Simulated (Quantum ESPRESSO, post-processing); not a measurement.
# In2S2, 2 layers, AA' stacking, stepped through the field along the normal, part 4 of 4

What law, if any, do the results for In2S2, 2 layers, AA' stacking follow against the field along the normal?

Quantum ESPRESSO 7.5; plane-wave DFT, PBE, GBRV ultrasoft pseudopotentials.

So far. Step 2 (Relaxing cell and ions of the reference):  The last row is no step: it is a fresh SCF in the final cell with a new plane-wave basis, +1 meV from the row before. Step 5 (Band structure, 0 V/Å): Along this path the valence top lies between Γ and M and the conduction bottom at Γ.

**7. SCF with pw.x, 0.4 V/Å**

Input file m9.scf.in:

```
&control
  prefix = 'm9.scf'
  outdir = './out'
  pseudo_dir = './pseudo'
  calculation = 'scf'
  tprnfor = .true.
  tefield = .true.
  dipfield = .true.
/
&system
  ibrav = 0
  nat = 8
  ntyp = 2
  ecutwfc = 40
  ecutrho = 200
  occupations = 'smearing'
  smearing = 'fd'
  degauss = 0.002
  edir = 3
  emaxpos = 0.97
  eopreg = 0.04
  eamp = 0.00777876
  nbnd = 44
/
&electrons
  conv_thr = 1e-09
  mixing_beta = 0.4
  electron_maxstep = 120
  mixing_mode = 'plain'
  startingpot = 'file'
/
ATOMIC_SPECIES
  S   32.0600  s_pbe_v1.4.uspp.F.UPF
  In  114.8180  in_pbe_v1.4.uspp.F.UPF
CELL_PARAMETERS angstrom
  3.87284362300000 0.00000000000000 0.00000000000000
  -1.93642181200000 3.35398096300000 0.00000000000000
  0.00000000000000 0.00000000000000 30.22511219600000
ATOMIC_POSITIONS crystal
  S   0.333333333300 0.666666666700 0.278691371600
  In  0.000000000000 0.000000000000 0.318174206900
  In  0.000000000000 0.000000000000 0.410776766500
  S   0.333333333300 0.666666666700 0.450101946800
  S   0.000000000000 0.000000000000 0.549898053200
  In  0.333333333300 0.666666666700 0.589223233500
  In  0.333333333300 0.666666666700 0.681825793100
  S   0.000000000000 0.000000000000 0.721308628400
K_POINTS automatic
  6 6 1 0 0 0
```

The run is started by

```console
$ cp -r out/m0.scf.save out/m9.scf.save
$ OMP_NUM_THREADS=1 mpirun -n 4 pw.x -nk 2 -in m9.scf.in > m9.scf.out
```

What it wrote:

```text
[banner, memory and clock lines left out]
Program PWSCF v.7.5 starts
[...]
number of electrons       =        76.00
     number of Kohn-Sham states=           44
     kinetic-energy cutoff     =      40.0000  Ry
     charge density cutoff     =     200.0000  Ry
[...]
number of k points=    20  Fermi-Dirac smearing, width (Ry)=  0.0020
[...]
Dense  grid:   126857 G-vectors     FFT dimensions: (  36,  36, 270)
[...]
The initial density is read from file :
[...]
negative rho (up, down):  1.468E-04 0.000E+00
[...]
Starting wfcs are   52 randomized atomic wfcs
[...]
negative rho (up, down):  8.746E-05 0.000E+00
[...]
estimated scf accuracy    <      17.53410056 Ry
[...]
negative rho (up, down):  3.239E-04 0.000E+00
[...]
estimated scf accuracy    <    9883.44690688 Ry
[...]
negative rho (up, down):  2.097E-04 0.000E+00
[...]
estimated scf accuracy    <     540.63934139 Ry
[...]
negative rho (up, down):  1.042E-04 0.000E+00
[...]
estimated scf accuracy    <       1.80794672 Ry
[...]
negative rho (up, down):  5.401E-05 0.000E+00
[...]
estimated scf accuracy    <       0.07949462 Ry
[...]
negative rho (up, down):  3.587E-05 0.000E+00
[...]
estimated scf accuracy    <       0.04247156 Ry
[...]
negative rho (up, down):  3.088E-05 0.000E+00
[...]
estimated scf accuracy    <       0.02755438 Ry
[...]
negative rho (up, down):  3.552E-05 0.000E+00
[...]
estimated scf accuracy    <       0.02425984 Ry
[...]
negative rho (up, down):  3.987E-05 0.000E+00
[...]
estimated scf accuracy    <       0.02019429 Ry
[...]
negative rho (up, down):  6.521E-05 0.000E+00
[...]
estimated scf accuracy    <       0.01886281 Ry
[...]
negative rho (up, down):  9.533E-05 0.000E+00
[...]
estimated scf accuracy    <       0.01430589 Ry
[...]
negative rho (up, down):  7.355E-05 0.000E+00
[...]
estimated scf accuracy    <       0.00171956 Ry
[...]
negative rho (up, down):  2.624E-04 0.000E+00
[...]
estimated scf accuracy    <       0.00107640 Ry
[...]
negative rho (up, down):  1.047E-04 0.000E+00
[...]
estimated scf accuracy    <       0.00041653 Ry
[...]
negative rho (up, down):  1.108E-04 0.000E+00
[...]
estimated scf accuracy    <       0.00001218 Ry
[...]
negative rho (up, down):  1.317E-04 0.000E+00
[...]
estimated scf accuracy    <       0.00000355 Ry
[...]
negative rho (up, down):  1.451E-04 0.000E+00
[...]
estimated scf accuracy    <       0.00000047 Ry
[...]
negative rho (up, down):  1.488E-04 0.000E+00
[...]
estimated scf accuracy    <       0.00000013 Ry
[...]
negative rho (up, down):  1.483E-04 0.000E+00
[...]
estimated scf accuracy    <       0.00000004 Ry
[...]
negative rho (up, down):  1.472E-04 0.000E+00
[...]
estimated scf accuracy    <       0.00000001 Ry
[...]
negative rho (up, down):  1.460E-04 0.000E+00
[...]
estimated scf accuracy    <          2.4E-09 Ry
[...]
negative rho (up, down):  1.445E-04 0.000E+00
[...]
Computed dipole along edir(3) :
        Dipole                0.7451 Ry au,          1.8940 Debye
        Dipole field          0.0035 Ry au,
        E field amplitude [Ha a.u.]:  7.7788E-03
        Potential amp.        0.4655 Ry
        Total length         54.8325 bohr
[...]
the Fermi energy is     1.1877 ev
!    total energy              =    -630.61102284 Ry
     estimated scf accuracy    <          3.4E-10 Ry
     smearing contrib. (-TS)   =      -0.00000000 Ry
     internal energy E=F+TS    =    -630.61102284 Ry
[...]
one-electron contribution =   -3711.34105572 Ry
     hartree contribution      =    1889.72549571 Ry
     xc contribution           =    -184.96511721 Ry
     ewald contribution        =    1375.97861342 Ry
     electric field correction =      -0.00895904 Ry
     convergence has been achieved in  22 iterations
     negative rho (up, down):  1.445E-04 0.000E+00
[...]
Total force =     0.010116     Total SCF correction =     0.000057
[...]
```

The job ended after 2.5 min (4 MPI ranks of Arm Neoverse V2, shared host; peak memory 0.81 GiB; 10 min of CPU time).

This step gave:

```
free energy                          : -8579.9001 eV
Fermi energy                         : 1.188 eV
dipole along the normal              : 0.3943 e·Å
valence top, on the run's zero       : 0.5249 eV
conduction bottom, on the run's zero : 1.755 eV
gap by band count                    : 1.230 eV
```

**8. Ground state, -0.4 V/Å**

m10.scf.in is the input of step 7 with these lines changed:

```diff
@@ -1,3 +1,3 @@
 &control
-  prefix = 'm9.scf'
+  prefix = 'm10.scf'
   outdir = './out'
@@ -21,3 +21,3 @@
   eopreg = 0.04
-  eamp = 0.00777876
+  eamp = -0.00777876
   nbnd = 44
```

The run is started by

```console
$ cp -r out/m0.scf.save out/m10.scf.save
$ OMP_NUM_THREADS=1 mpirun -n 4 pw.x -nk 2 -in m10.scf.in > m10.scf.out
```

What it wrote:

```text
[banner, memory and clock lines left out]
Program PWSCF v.7.5 starts
[...]
number of electrons       =        76.00
     number of Kohn-Sham states=           44
     kinetic-energy cutoff     =      40.0000  Ry
     charge density cutoff     =     200.0000  Ry
[...]
number of k points=    20  Fermi-Dirac smearing, width (Ry)=  0.0020
[...]
Dense  grid:   126857 G-vectors     FFT dimensions: (  36,  36, 270)
[...]
The initial density is read from file :
[...]
negative rho (up, down):  1.468E-04 0.000E+00
[...]
Starting wfcs are   52 randomized atomic wfcs
[...]
negative rho (up, down):  9.488E-05 0.000E+00
[...]
estimated scf accuracy    <      17.52181754 Ry
[...]
negative rho (up, down):  2.865E-04 0.000E+00
[...]
estimated scf accuracy    <   10049.30234016 Ry
[...]
negative rho (up, down):  1.880E-04 0.000E+00
[...]
estimated scf accuracy    <     579.33016765 Ry
[...]
negative rho (up, down):  9.370E-05 0.000E+00
[...]
estimated scf accuracy    <       3.63134883 Ry
[...]
negative rho (up, down):  4.814E-05 0.000E+00
[...]
estimated scf accuracy    <       0.09014983 Ry
[...]
negative rho (up, down):  3.132E-05 0.000E+00
[...]
estimated scf accuracy    <       0.04313065 Ry
[...]
negative rho (up, down):  2.557E-05 0.000E+00
[...]
estimated scf accuracy    <       0.02652388 Ry
[...]
negative rho (up, down):  2.710E-05 0.000E+00
[...]
estimated scf accuracy    <       0.02203783 Ry
[...]
negative rho (up, down):  3.351E-05 0.000E+00
[...]
estimated scf accuracy    <       0.02032593 Ry
[...]
negative rho (up, down):  5.474E-05 0.000E+00
[...]
estimated scf accuracy    <       0.01801155 Ry
[...]
negative rho (up, down):  9.243E-05 0.000E+00
[...]
estimated scf accuracy    <       0.01700579 Ry
[...]
negative rho (up, down):  6.755E-05 0.000E+00
[...]
estimated scf accuracy    <       0.00214470 Ry
[...]
negative rho (up, down):  5.929E-05 0.000E+00
[...]
estimated scf accuracy    <       0.00170438 Ry
[...]
negative rho (up, down):  1.252E-04 0.000E+00
[...]
estimated scf accuracy    <       0.00089505 Ry
[...]
negative rho (up, down):  9.256E-05 0.000E+00
[...]
estimated scf accuracy    <       0.00002229 Ry
[...]
negative rho (up, down):  1.487E-04 0.000E+00
[...]
estimated scf accuracy    <       0.00000481 Ry
[...]
negative rho (up, down):  1.487E-04 0.000E+00
[...]
estimated scf accuracy    <       0.00000082 Ry
[...]
negative rho (up, down):  1.426E-04 0.000E+00
[...]
estimated scf accuracy    <       0.00000018 Ry
[...]
negative rho (up, down):  1.474E-04 0.000E+00
[...]
estimated scf accuracy    <       0.00000002 Ry
[...]
negative rho (up, down):  1.454E-04 0.000E+00
[...]
estimated scf accuracy    <          2.3E-09 Ry
[...]
negative rho (up, down):  1.445E-04 0.000E+00
[...]
Computed dipole along edir(3) :
        Dipole               -0.7452 Ry au,         -1.8941 Debye
        Dipole field         -0.0035 Ry au,
        E field amplitude [Ha a.u.]: -7.7788E-03
        Potential amp.       -0.4654 Ry
        Total length         54.8325 bohr
[...]
the Fermi energy is     1.0558 ev
!    total energy              =    -630.61102273 Ry
     estimated scf accuracy    <          4.7E-10 Ry
     smearing contrib. (-TS)   =      -0.00000000 Ry
     internal energy E=F+TS    =    -630.61102273 Ry
[...]
one-electron contribution =   -3711.34092274 Ry
     hartree contribution      =    1889.72536682 Ry
     xc contribution           =    -184.96512065 Ry
     ewald contribution        =    1375.97861342 Ry
     electric field correction =      -0.00895958 Ry
     convergence has been achieved in  21 iterations
     negative rho (up, down):  1.445E-04 0.000E+00
[...]
Total force =     0.010121     Total SCF correction =     0.000066
[...]
```

It took 2.5 min on 4 MPI ranks; peak memory 0.71 GiB; 9.8 min of CPU time.

Numbers from this step:

* Fermi energy: 1.056 eV
* dipole along the normal: -0.3943 e·Å
* valence top, on the run's zero: 0.3930 eV
* conduction bottom, on the run's zero: 1.623 eV

**9. The series side by side**

The series in one table, energies over the lowest:

```
the field along the normal  dipole (e Å)  gap along the path (eV)  upper vacuum line at the top atoms, over the zero (eV)  lower vacuum line at the bottom atoms, over the zero (eV)  energy (eV)
                  -0.4 V/Å       -0.3943                    1.216                                                    6.13                                                      5.988       0.0000
                  -0.3 V/Å       -0.2955                    1.295                                                   6.153                                                      6.049       0.0345
                  -0.2 V/Å       -0.1969                    1.359                                                   6.171                                                      6.104       0.0591
                  -0.1 V/Å      -0.09843                    1.403                                                    6.18                                                      6.146       0.0739
                 -0.05 V/Å      -0.04913                    1.414                                                   6.178                                                      6.162       0.0776
                     0 V/Å    -2.082e-05                    1.418                                                   6.173                                                      6.172       0.0788
                  0.05 V/Å       0.04915                    1.414                                                   6.162                                                      6.178       0.0776
                   0.1 V/Å       0.09843                    1.403                                                   6.146                                                       6.18       0.0739
                   0.2 V/Å        0.1969                    1.359                                                   6.104                                                      6.171       0.0591
                   0.3 V/Å        0.2955                    1.295                                                    6.05                                                      6.153       0.0345
                   0.4 V/Å        0.3943                    1.216                                                   5.988                                                       6.13       0.0000
```

**10. A check by hand**

4πα/A = 180.95 × 0.9841 e Å²/V / 12.989 Å² = 13.71 Å.

In linear response the energy changes by −(p₀ + p)E/2: at 0.2 V/Å, −(-0.0000 + 0.1969) × 0.2/2 = -0.0197 eV; the runs give -0.0197 eV.

**11. Outcome**

| Property | Result |
| --- | --- |
| 4πα/A from the weak fields | 13.71 Å |
| gap along the path, at -0.4 V/Å and at 0.4 V/Å | 1.22, 1.22 eV |
| upper vacuum line at the top atoms, over the zero, at -0.4 V/Å and at 0.4 V/Å | 6.13, 5.99 eV |
| lower vacuum line at the bottom atoms, over the zero, at -0.4 V/Å and at 0.4 V/Å | 5.99, 6.13 eV |

The series holds 11 members; 4πα/A from the weak fields: 13.71 Å (PBE, GBRV ultrasoft). The strongest fields leave the weak-field line by 0.2 % of the induced dipole. From -0.4 V/Å to 0.4 V/Å the gap along the path goes from 1.22 to 1.22 eV by way of 1.42 at 0 V/Å. From -0.4 V/Å to 0.4 V/Å the upper vacuum line at the top atoms, over the zero goes from 6.13 to 5.99 eV by way of 6.18 at -0.1 V/Å. From -0.4 V/Å to 0.4 V/Å the lower vacuum line at the bottom atoms, over the zero goes from 5.99 to 6.13 eV by way of 6.18 at 0.1 V/Å. Ions are held; semilocal gaps are too small; in strong fields empty levels can belong to the vacuum; one stacking.

[Logs are printed without paths, hosts, clocks, repeated set-up lines and the standing remarks that a program may print on its own settings, such as how far it seeks lower states.]

[Hosts, paths, dates, database ids (printed as entryN), source tags and the programs' standing remarks are cut or masked in the printed files.]

[Maps of the electrostatic potential energy from the unnamed code leave out the sawtooth potential of an applied field or a dipole correction, so their vacuum need not be flat; planar profiles and work functions include it.]
